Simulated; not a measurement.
# Simulated STM of V(110)-(2x1) missing row, part 2 of 3

Aim: Tersoff-Hamann images and vacuum spectra of V(110)-(2x1) missing row.

Plane-wave DFT, PBE-D3(BJ), built-in PAW (the session's first sound run).

So far. Step 2 (Relaxing the slab): The work function of the upper face is 3.66 eV.

## (3) Images and spectra

This step: plane-wave DFT, PBE-D3(BJ), built-in PAW; Tersoff-Hamann images.

In the Tersoff-Hamann model the current follows the density of the states between the Fermi level and the bias, at the tip's place. That density is a faint tail, so the mesh is dense, empty bands are added and converged tightly, and narrow windows give the spectrum.

The input, input.yaml:

```yaml
crystal:
  lattice:
    - [5.2307934389, 0.0, 0.0]
    - [0.8717989065, 2.4658196744, 0.0]
    - [0.0, 0.0, 23.4063874376]
  atoms:
    - { symbol: V, position: [0.0, 0.0, 0.3631487355] }
    - { symbol: V, position: [0.5, 0.0, 0.3631487355] }
    - { symbol: V, position: [0.25, 0.5, 0.4543829118] }
    - { symbol: V, position: [0.75, 0.5, 0.4543829118] }
    - { symbol: V, position: [-0.000681094, 0.0238030856, 0.5417446887] }
    - { symbol: V, position: [0.500681094, -0.0238030856, 0.5417446887] }
    - { symbol: V, position: [0.25, 0.5, 0.6164290823] }
kpoints:
  mp_grid: { grid: [12, 24, 1] }
hamiltonian:
  xc: pbe
  dispersion: d3bj
scf:
  occupations: { method: fermi_dirac, width: 0.05 }
  convergence: { dr2_threshold: 1.0e-09 }
  n_extra_bands: 17
efield:
  axis: 3
  dipole_correction: true
  ramp_position: 0.97
  ramp_width: 0.06
output:
  band_densities:
    - { e_range: [-0.1, 0] }
    - { e_range: [-0.5, 0] }
    - { e_range: [-1.0, 0] }
    - { e_range: [0, 0.1] }
    - { e_range: [0, 0.5] }
    - { e_range: [0, 1.0] }
    - { e_range: [-2.0, -1.8] }
    - { e_range: [-1.8, -1.6] }
    - { e_range: [-1.6, -1.4] }
    - { e_range: [-1.4, -1.2] }
    - { e_range: [-1.2, -1.0] }
    - { e_range: [-1.0, -0.8] }
    - { e_range: [-0.8, -0.6] }
    - { e_range: [-0.6, -0.4] }
    - { e_range: [-0.4, -0.2] }
    - { e_range: [-0.2, 0.0] }
    - { e_range: [0.0, 0.2] }
    - { e_range: [0.2, 0.4] }
    - { e_range: [0.4, 0.6] }
    - { e_range: [0.6, 0.8] }
    - { e_range: [0.8, 1.0] }
    - { e_range: [1.0, 1.2] }
    - { e_range: [1.2, 1.4] }
    - { e_range: [1.4, 1.6] }
    - { e_range: [1.6, 1.8] }
    - { e_range: [1.8, 2.0] }
  band_residual_tolerance: 0.0001
  dos: { projected: true, e_range: [-5, 4] }
  write_potential: true
  write_density: true
  volumetric_format: npy
```

Launch:

```bash
$ dft run input.yaml --threads 2 --pin off --max-ram 3072MiB --backend cpu --events-out ev --progress --plain --runs-dir out
```

Numbers of over 12 decimals in the logs are rounded to 6 here.

Log:

```text
[...]
Crystal: 7 atoms, lattice volume = 301.900 Å³
Basis set: ecut = 420 eV, 5893 PW (Γ)
Bands: 63, of which v1, the nominal top of the filled ones, is band 46 counted from 1 (45 counted from 0)
Symmetry: 2 space group operations
[...]
k-points: 146 of 288
[...]
SCF iter   1: F=—  HF=-20385.395422 eV  |F-HF|=—  |Δ(HF+E_count)|=         —  Δρ=2.43e-2  dr2=1.76e1  ethr=1.77e-3  p=0.106 e·Å  D=6.34e-2 V/Å  ΔV_dip=-1.48 eV  dr2_dipole=7.09e0  V_vac-E_F(+/−)=3.41/4.90 eV  ⟨swp⟩=8.3  Hψ=39579  notcnv=0  defer=147
[...]
SCF iter  12: F=-20385.212109 eV  HF=-20385.212109 eV  |F-HF|=1.60e-10  |Δ(HF+E_count)|=  7.97e-10  Δρ=1.52e-7  dr2=1.15e-10  ethr=1.10e-12  p=0.083 e·Å  D=4.98e-2 V/Å  ΔV_dip=-1.16 eV  dr2_dipole=7.87e-13  V_vac-E_F(+/−)=3.66/4.83 eV  ⟨swp⟩=15.4  Hψ=31487  notcnv=0
SCF 1 converged in 12 iterations: F = -20385.212109 eV  dr2 = 1.15e-10
[...]
NSCF: frozen V_eff on 44 k-points
efield: sawtooth ramp at fractional position 0.9700 (kept from the solve that this one continues, or follows in the run), width 0.0600; the density the first Hamiltonian is built on has a dipole p = 0.083 e·Å; the dipole correction subtracts the counter field D = 4.98e-2 V/Å, which shifts the + side's vacuum level by -1.16 eV against the − side's; the planar-averaged density in the ramp window peaks in size at 3.7e-6 e/Å³
[...]
SCF converged after 12 iterations
Free energy (F): -20385.212109 eV
[...]
Internal energy: -20385.109377 eV  (E = F + TS)
E sigma→0 (E₀):  -20385.160743 eV
Entropy (-TS):   -0.102732 eV (-14.676 meV/atom)
Fermi energy:    2.440674 eV
Dipole field:    D = 0.049757 V/Å  (p = 0.083015 e·Å, saw-weighted, corrected)
Work function:   Φ+ = 3.6621 eV   Φ− = 4.8267 eV
[...]
--- Band table (eV; the first three rows and the last of 146) ---
  k-point 0: bands = [... 42 lower, 2.1396, 2.2910, 2.4886, 2.6188, 2.7316, 3.1084, 3.2751, 3.5289, ... 13 higher]
  k-point 1: bands = [... 42 lower, 2.1391, 2.2937, 2.4505, 2.6296, 2.7182, 3.0262, 3.2653, 3.4397, ... 13 higher]
  k-point 2: bands = [... 42 lower, 2.1239, 2.2499, 2.4038, 2.6121, 2.7216, 2.8556, 3.0956, 3.3415, ... 13 higher]
  k-point 145: bands = [... 42 lower, 1.9806, 2.1992, 2.5610, 2.6089, 2.7314, 2.9120, 3.3260, 3.5928, ... 13 higher]
--- Band densities, each state counted as filled ---
  window                                       electrons  max residual (eV)  cut levels
  e_range: [-0.1, 0]                            1.375000             4.7e-6           0
  e_range: [-0.5, 0]                            7.326389             4.7e-6           0
  e_range: [-1, 0]                             13.743056             4.7e-6           0
  e_range: [0, 0.1]                             1.145833             2.2e-5           0
  e_range: [0, 0.5]                             4.743056             4.4e-5           0
  e_range: [0, 1]                               8.611111             4.8e-5           0
  e_range: [-2, -1.8]                           1.312500             3.9e-6           0
  e_range: [-1.8, -1.6]                         1.451389             3.8e-6           0
  e_range: [-1.6, -1.4]                         1.777778             3.8e-6           0
  e_range: [-1.4, -1.2]                         2.361111             3.5e-6           0
  e_range: [-1.2, -1]                           3.159722             3.8e-6           0
  e_range: [-1, -0.8]                           2.486111             3.7e-6           0
  e_range: [-0.8, -0.6]                         2.291667             3.8e-6           0
  e_range: [-0.6, -0.4]                         3.215278             3.8e-6           0
  e_range: [-0.4, -0.2]                         3.111111             3.9e-6           0
  e_range: [-0.2, 0]                            2.638889             4.7e-6           0
  e_range: [0, 0.2]                             2.250000             3.1e-5           0
  e_range: [0.2, 0.4]                           1.527778             3.1e-5           0
  e_range: [0.4, 0.6]                           1.645833             4.6e-5           0
  e_range: [0.6, 0.8]                           1.409722             4.8e-5           0
  e_range: [0.8, 1]                             1.777778             4.6e-5           0
  e_range: [1, 1.2]                             2.125000             4.9e-5           0
  e_range: [1.2, 1.4]                           1.868056             4.2e-5           0
  e_range: [1.4, 1.6]                           2.125000             3.8e-5           0
  e_range: [1.6, 1.8]                           2.423611             3.5e-5           0
  e_range: [1.8, 2]                             2.416667             3.4e-5           0
```

It took 4.5 min on 2 threads of Arm Neoverse V1, shared host; peak memory 2.7 GiB; 8.9 min of CPU time.

In the SCF lines HF is the Harris–Foulkes energy and dr2 the Hartree energy of the density residual, in eV; the loop may stop once dr2 is under the threshold and the program's other checks hold. Hψ counts applications of the Hamiltonian.

This step gave:

```yaml
energy_at_zero_smearing: -20385.1607 eV
work_function_upper_face: 3.662 eV
work_function_lower_face: 4.827 eV
dipole_along_the_normal: 0.08302 e·Å
decay_constant_at_minus_0p1_v: 0.9783 Å⁻¹
decay_constant_at_minus_0p5_v: 0.9845 Å⁻¹
decay_constant_at_minus_1_v: 1.013 Å⁻¹
decay_constant_at_plus_0p1_v: 0.9863 Å⁻¹
decay_constant_at_plus_0p5_v: 0.9709 Å⁻¹
decay_constant_at_plus_1_v: 0.9377 Å⁻¹
step_between_the_vacuum_levels: -1.165 eV
```

Tip height over the top atom over a1 and a2. Constant current at the density 1.707e-06 e/Å^3, sample bias +0.1 V.

Ten even steps from '_' (4.76 Å) to '@' (5.15 Å):
```
**##%%@@@@@@@@%%##**==::________::==
**##%%@@@@@@@@%%##**==::________::==
**##%%@@@@@@@@%%##**==::________::==
**##%%@@@@@@@@%%##**==::________::==
**##%%@@@@@@@@%%##**==::________::==
**##%%@@@@@@@@%%##**==::________::==
**##%%@@@@@@@@%%##**==::________::==
**##%%@@@@@@@@%%##**==::________::==
**##%%@@@@@@@@%%##**==::________::==
**##%%@@@@@@@@%%##**==::________::==
**##%%@@@@@@@@%%##**==::________::==
**##%%@@@@@@@@%%##**==::________::==
**##%%@@@@@@@@%%##**==::________::==
**##%%@@@@@@@@%%##**==::________::==
**##%%@@@@@@@@%%##**==::________::==
**##%%@@@@@@@@%%##**==::________::==
**##%%@@@@@@@@%%##**==::________::==
**##%%@@@@@@@@%%##**==::________::==
```
Columns: a1 from 0 to 0.944; rows upwards: a2 from 0 to 0.944.

Tip height over the top atom over a1 and a2. Constant current at the density 9.934e-06 e/Å^3, sample bias +0.5 V.

Ten even steps from '0' (4.79 Å) to '9' (5.13 Å):
```
578999987642000024
578999987642000024
578999987642000024
578999987642100024
578999987642100024
578999987542100024
578999987542100024
578999987542100024
578999987542100124
578999987542000124
578999987542000124
578999987542000124
678999987542000124
678999987542000124
678999987542000024
678999987542000024
678999987542000024
678999987642000024
```
Columns: a1 from 0 to 0.944; rows upwards: a2 from 0 to 0.944.

Tip height over the top atom over a1 and a2. Constant current at the density 6.127e-04 e/Å^3, sample bias -1 V.

Ten even steps from '0' (2.52 Å) to '9' (3.22 Å):
```
688999987653100135
689999987653100135
689999987643100135
689999987643100135
689999987643100135
689999987643100135
689999987643100135
689999987643100134
678999987643100134
678999998643100134
678999998653100134
678999998653100134
678999998653100134
678999998653100134
678999998653100134
678999998653100135
678999988653100135
688999988653100135
```
Columns: a1 from 0 to 0.944; rows upwards: a2 from 0 to 0.944.

Tip height over the top atom over a1 and a2. Constant current at the density 1.062e-05 e/Å^3, sample bias -1 V.

Values in Å, 12 rows by 16 columns, each cell a mean:
```
5.00 5.05 5.08 5.10 5.10 5.10 5.08 5.04 4.99 4.95 4.90 4.87 4.86 4.87 4.90 4.95
5.00 5.05 5.08 5.10 5.10 5.10 5.07 5.04 4.99 4.95 4.90 4.87 4.86 4.87 4.90 4.95
5.00 5.05 5.08 5.10 5.10 5.10 5.07 5.04 4.99 4.94 4.90 4.87 4.85 4.87 4.90 4.95
5.00 5.05 5.08 5.10 5.10 5.10 5.07 5.04 4.99 4.94 4.90 4.87 4.85 4.87 4.90 4.95
5.00 5.05 5.08 5.10 5.10 5.10 5.07 5.04 4.99 4.94 4.90 4.87 4.85 4.87 4.90 4.95
5.00 5.05 5.08 5.10 5.10 5.10 5.07 5.04 4.99 4.94 4.90 4.87 4.85 4.87 4.90 4.95
5.00 5.04 5.08 5.10 5.10 5.10 5.07 5.04 4.99 4.94 4.90 4.87 4.86 4.87 4.90 4.95
5.00 5.04 5.08 5.10 5.10 5.10 5.07 5.04 4.99 4.94 4.90 4.87 4.85 4.87 4.90 4.95
5.00 5.04 5.08 5.10 5.10 5.10 5.07 5.04 4.99 4.94 4.90 4.87 4.85 4.87 4.90 4.95
5.00 5.05 5.08 5.10 5.10 5.10 5.07 5.04 4.99 4.94 4.90 4.87 4.86 4.87 4.90 4.95
5.00 5.05 5.08 5.10 5.10 5.10 5.08 5.04 4.99 4.95 4.90 4.87 4.85 4.87 4.90 4.95
5.00 5.05 5.08 5.10 5.10 5.10 5.08 5.04 4.99 4.95 4.90 4.87 4.85 4.87 4.90 4.95
```
Columns: a1 from 0 to 0.944; rows upwards: a2 from 0 to 0.944.

Density over a1 and a2. Constant height 5 Å over the top atom, sample bias +0.5 V.

Values in units of 1e-5 e/Å³, 12 rows by 16 columns, each cell a mean:
```
1.0 1.1 1.2 1.3 1.3 1.3 1.2 1.1 1.0 0.9 0.8 0.7 0.7 0.7 0.8 0.9
1.0 1.1 1.2 1.3 1.3 1.3 1.2 1.1 1.0 0.9 0.8 0.7 0.7 0.7 0.8 0.9
1.0 1.1 1.2 1.3 1.3 1.3 1.2 1.1 1.0 0.9 0.8 0.7 0.7 0.7 0.8 0.9
1.0 1.1 1.2 1.3 1.3 1.3 1.2 1.1 1.0 0.9 0.8 0.7 0.7 0.7 0.8 0.9
1.0 1.1 1.2 1.3 1.3 1.3 1.2 1.1 1.0 0.9 0.8 0.7 0.7 0.7 0.8 0.9
1.0 1.1 1.2 1.3 1.3 1.3 1.2 1.1 1.0 0.9 0.8 0.7 0.7 0.7 0.8 0.9
1.0 1.1 1.2 1.3 1.3 1.3 1.2 1.1 1.0 0.9 0.8 0.7 0.7 0.7 0.8 0.9
1.0 1.1 1.2 1.3 1.3 1.3 1.2 1.1 1.0 0.9 0.8 0.7 0.7 0.7 0.8 0.9
1.0 1.1 1.2 1.3 1.3 1.3 1.2 1.1 1.0 0.9 0.8 0.7 0.7 0.7 0.8 0.9
1.0 1.1 1.2 1.3 1.3 1.3 1.2 1.1 1.0 0.9 0.8 0.7 0.7 0.7 0.8 0.9
1.0 1.1 1.2 1.3 1.3 1.3 1.2 1.1 1.0 0.9 0.8 0.7 0.7 0.7 0.8 0.9
1.0 1.1 1.2 1.3 1.3 1.3 1.2 1.1 1.0 0.9 0.8 0.7 0.7 0.7 0.8 0.9
```
Columns: a1 from 0 to 0.944; rows upwards: a2 from 0 to 0.944.

The local density of states 4 A over the top atom by energy, zero at the Fermi level; values in e/(Å³ eV):

```
energy (eV)  mean over the cell  over V (atom 7)
      -1.90              6.0e-6           7.3e-6
      -1.70              1.2e-5           1.2e-5
      -1.50              1.2e-5           1.3e-5
      -1.30              2.1e-5           2.9e-5
      -1.10              2.4e-5           3.3e-5
      -0.90              1.9e-5           2.3e-5
      -0.70              3.9e-5           5.2e-5
      -0.50              8.6e-5           1.2e-4
      -0.30              1.2e-4           1.6e-4
      -0.10              1.5e-4           2.2e-4
      -0.05              1.6e-4           2.4e-4
       0.05              1.3e-4           1.9e-4
       0.10              1.5e-4           2.3e-4
       0.30              1.1e-4           1.6e-4
       0.50              1.7e-4           2.3e-4
       0.70              2.0e-4           2.9e-4
       0.90              3.7e-4           5.7e-4
       1.10              7.2e-4          0.00100
       1.30              5.3e-4           7.6e-4
       1.50              5.6e-4           7.5e-4
       1.70              7.5e-4           9.7e-4
       1.90              6.4e-4           8.9e-4
```

States from -0.1 to 0 eV. Table of planar mean of the window's density by height over the top atom:

```
height over the top atom (Å)  planar mean of the window's density (e/Å³)
                        1.50                                     0.00151
                        1.75                                     0.00101
                        2.00                                      6.6e-4
                        2.25                                      4.2e-4
                        2.50                                      2.7e-4
                        2.75                                      1.7e-4
                        3.00                                      1.1e-4
                        3.25                                      6.7e-5
                        3.50                                      4.1e-5
                        3.75                                      2.5e-5
                        4.00                                      1.6e-5
                        4.25                                      9.6e-6
                        4.50                                      5.8e-6
                        4.75                                      3.5e-6
                        5.00                                      2.1e-6
                        5.25                                      1.3e-6
                        5.50                                      7.7e-7
                        5.75                                      4.6e-7
                        6.00                                      2.8e-7
                        6.25                                      1.7e-7
                        6.50                                      9.9e-8
                        6.75                                      5.9e-8
                        7.00                                      3.5e-8
```

Projected DOS per atom over height of the atomic layer and energy from the Fermi level. Layers: V2 V2 V2 V from below.

Ten even steps from '0' (0.02 states/eV) to '9' (2.94 states/eV), each cell a mean:
```
9765
6456
6335
5237
3226
4226
5438
9458
8558
6655
5675
3256
3233
3432
2533
2331
1110
0000
0000
0000
0000
0000
```
Columns: height of the atomic layer (Å) from 8.5 to 14.4 (not evenly spaced); rows upwards: energy from the Fermi level (eV) from -4.97 to 2.17.

Band density in the ca plane at fractional y = 0.000, with atoms of V within 0.2 Å of it.

Ten steps, logarithmic in the rise over the least value, from '0' (0.00 Å⁻³) to '9' (0.16 Å⁻³), each cell a mean:
```
00000000011358985322223368853322111000000000
00000000012346664322222235643221100000000000
00000000012344443233332234543211000000000000
00000000012344433233332234443211000000000000
00000000012345553323332234543211100000000000
00000000012357874322223356753221110000000000
00000000011258985322223468964322211100000000
00000000011258985322223468864333221100000000
00000000011246764322222346643333322110000000
00000000011234443223332223322234322110000000
00000000011234433223332222211234322110000000
00000000011245553323322235432333322110000000
00000000011247875322223357754333322100000000
00000000011258985322223479975332221100000000
```
Columns run along c (16.0 Å, from fractional 0.15 to 0.83 of the cell), rows up along a (5.2 Å). Atoms in or near the plane, at fractional coordinates: V at (0.36, 0.00), V at (0.36, 0.50), V at (0.54, 0.00), V at (0.54, 0.50).

Band density in the ca plane at fractional y = 0.000, with atoms of V within 0.2 Å of it.

Ten steps, logarithmic in the rise over the least value, from '0' (0.0 Å⁻³) to '9' (1.0 Å⁻³), each cell a mean:
```
00000000112358985432223467753221110000000000
00000000112346764332233335542111000000000000
00000000112334443222333334432110000000000000
00000000112334433222333334432110000000000000
00000000112345653322333334532110000000000000
00000000112357875332223346642211100000000000
00000000112468986432223468864322111000000000
00000000112358985432223358864332211000000000
00000000112346764322222346643333221100000000
00000000112344442222322223322233221100000000
00000000112334432223322222211233321100000000
00000000112345543222222234432333221100000000
00000000112357874332222347754332221100000000
00000000112468986432223468874322211000000000
```
Columns run along c (16.0 Å, from fractional 0.15 to 0.83 of the cell), rows up along a (5.2 Å). Atoms in or near the plane, at fractional coordinates: V at (0.36, 0.00), V at (0.36, 0.50), V at (0.54, 0.00), V at (0.54, 0.50).

Band density in the ca plane at fractional y = 0.000, with atoms of V within 0.2 Å of it.

Values in Å⁻³, 8 rows by 16 columns, each cell a mean:
```
0.0 0.0 0.0 0.0 0.2 0.7 0.1 0.1 0.1 0.5 0.1 0.0 0.0 0.0 0.0 0.0
0.0 0.0 0.0 0.0 0.1 0.1 0.1 0.1 0.1 0.1 0.0 0.0 0.0 0.0 0.0 0.0
0.0 0.0 0.0 0.0 0.1 0.2 0.1 0.1 0.1 0.2 0.0 0.0 0.0 0.0 0.0 0.0
0.0 0.0 0.0 0.0 0.3 1.0 0.1 0.1 0.1 0.7 0.1 0.0 0.0 0.0 0.0 0.0
0.0 0.0 0.0 0.0 0.2 0.7 0.1 0.1 0.1 0.6 0.1 0.1 0.0 0.0 0.0 0.0
0.0 0.0 0.0 0.0 0.1 0.1 0.1 0.1 0.1 0.1 0.0 0.1 0.0 0.0 0.0 0.0
0.0 0.0 0.0 0.0 0.1 0.2 0.1 0.1 0.1 0.1 0.1 0.1 0.0 0.0 0.0 0.0
0.0 0.0 0.0 0.0 0.3 1.0 0.1 0.0 0.1 0.8 0.1 0.0 0.0 0.0 0.0 0.0
```
Columns run along c (16.0 Å, from fractional 0.15 to 0.83 of the cell), rows up along a (5.2 Å). Atoms in or near the plane, at fractional coordinates: V at (0.36, 0.00), V at (0.36, 0.50), V at (0.54, 0.00), V at (0.54, 0.50).

By hand: a state at energy E under a flat barrier decays with κ = 0.512 √(barrier in eV) Å⁻¹. For the window at +0.1 V the mean barrier is 3.66 − (+0.05) = 3.61 eV, so κ = 0.97 Å⁻¹ for states at the zone centre; the fit gives 0.99 Å⁻¹. The two agree.

Over the biases and setpoints the corrugation runs from 0.25 to 1.2 Å.

(Continued in part 3 of 3.)

[Logs are printed without paths, hosts, clocks, repeated set-up lines and the standing remarks that a program may print on its own settings, such as how far it seeks lower states.]

[Hosts, paths, dates, database ids (printed as entryN), source tags and the programs' standing remarks are cut or masked in the printed files.]
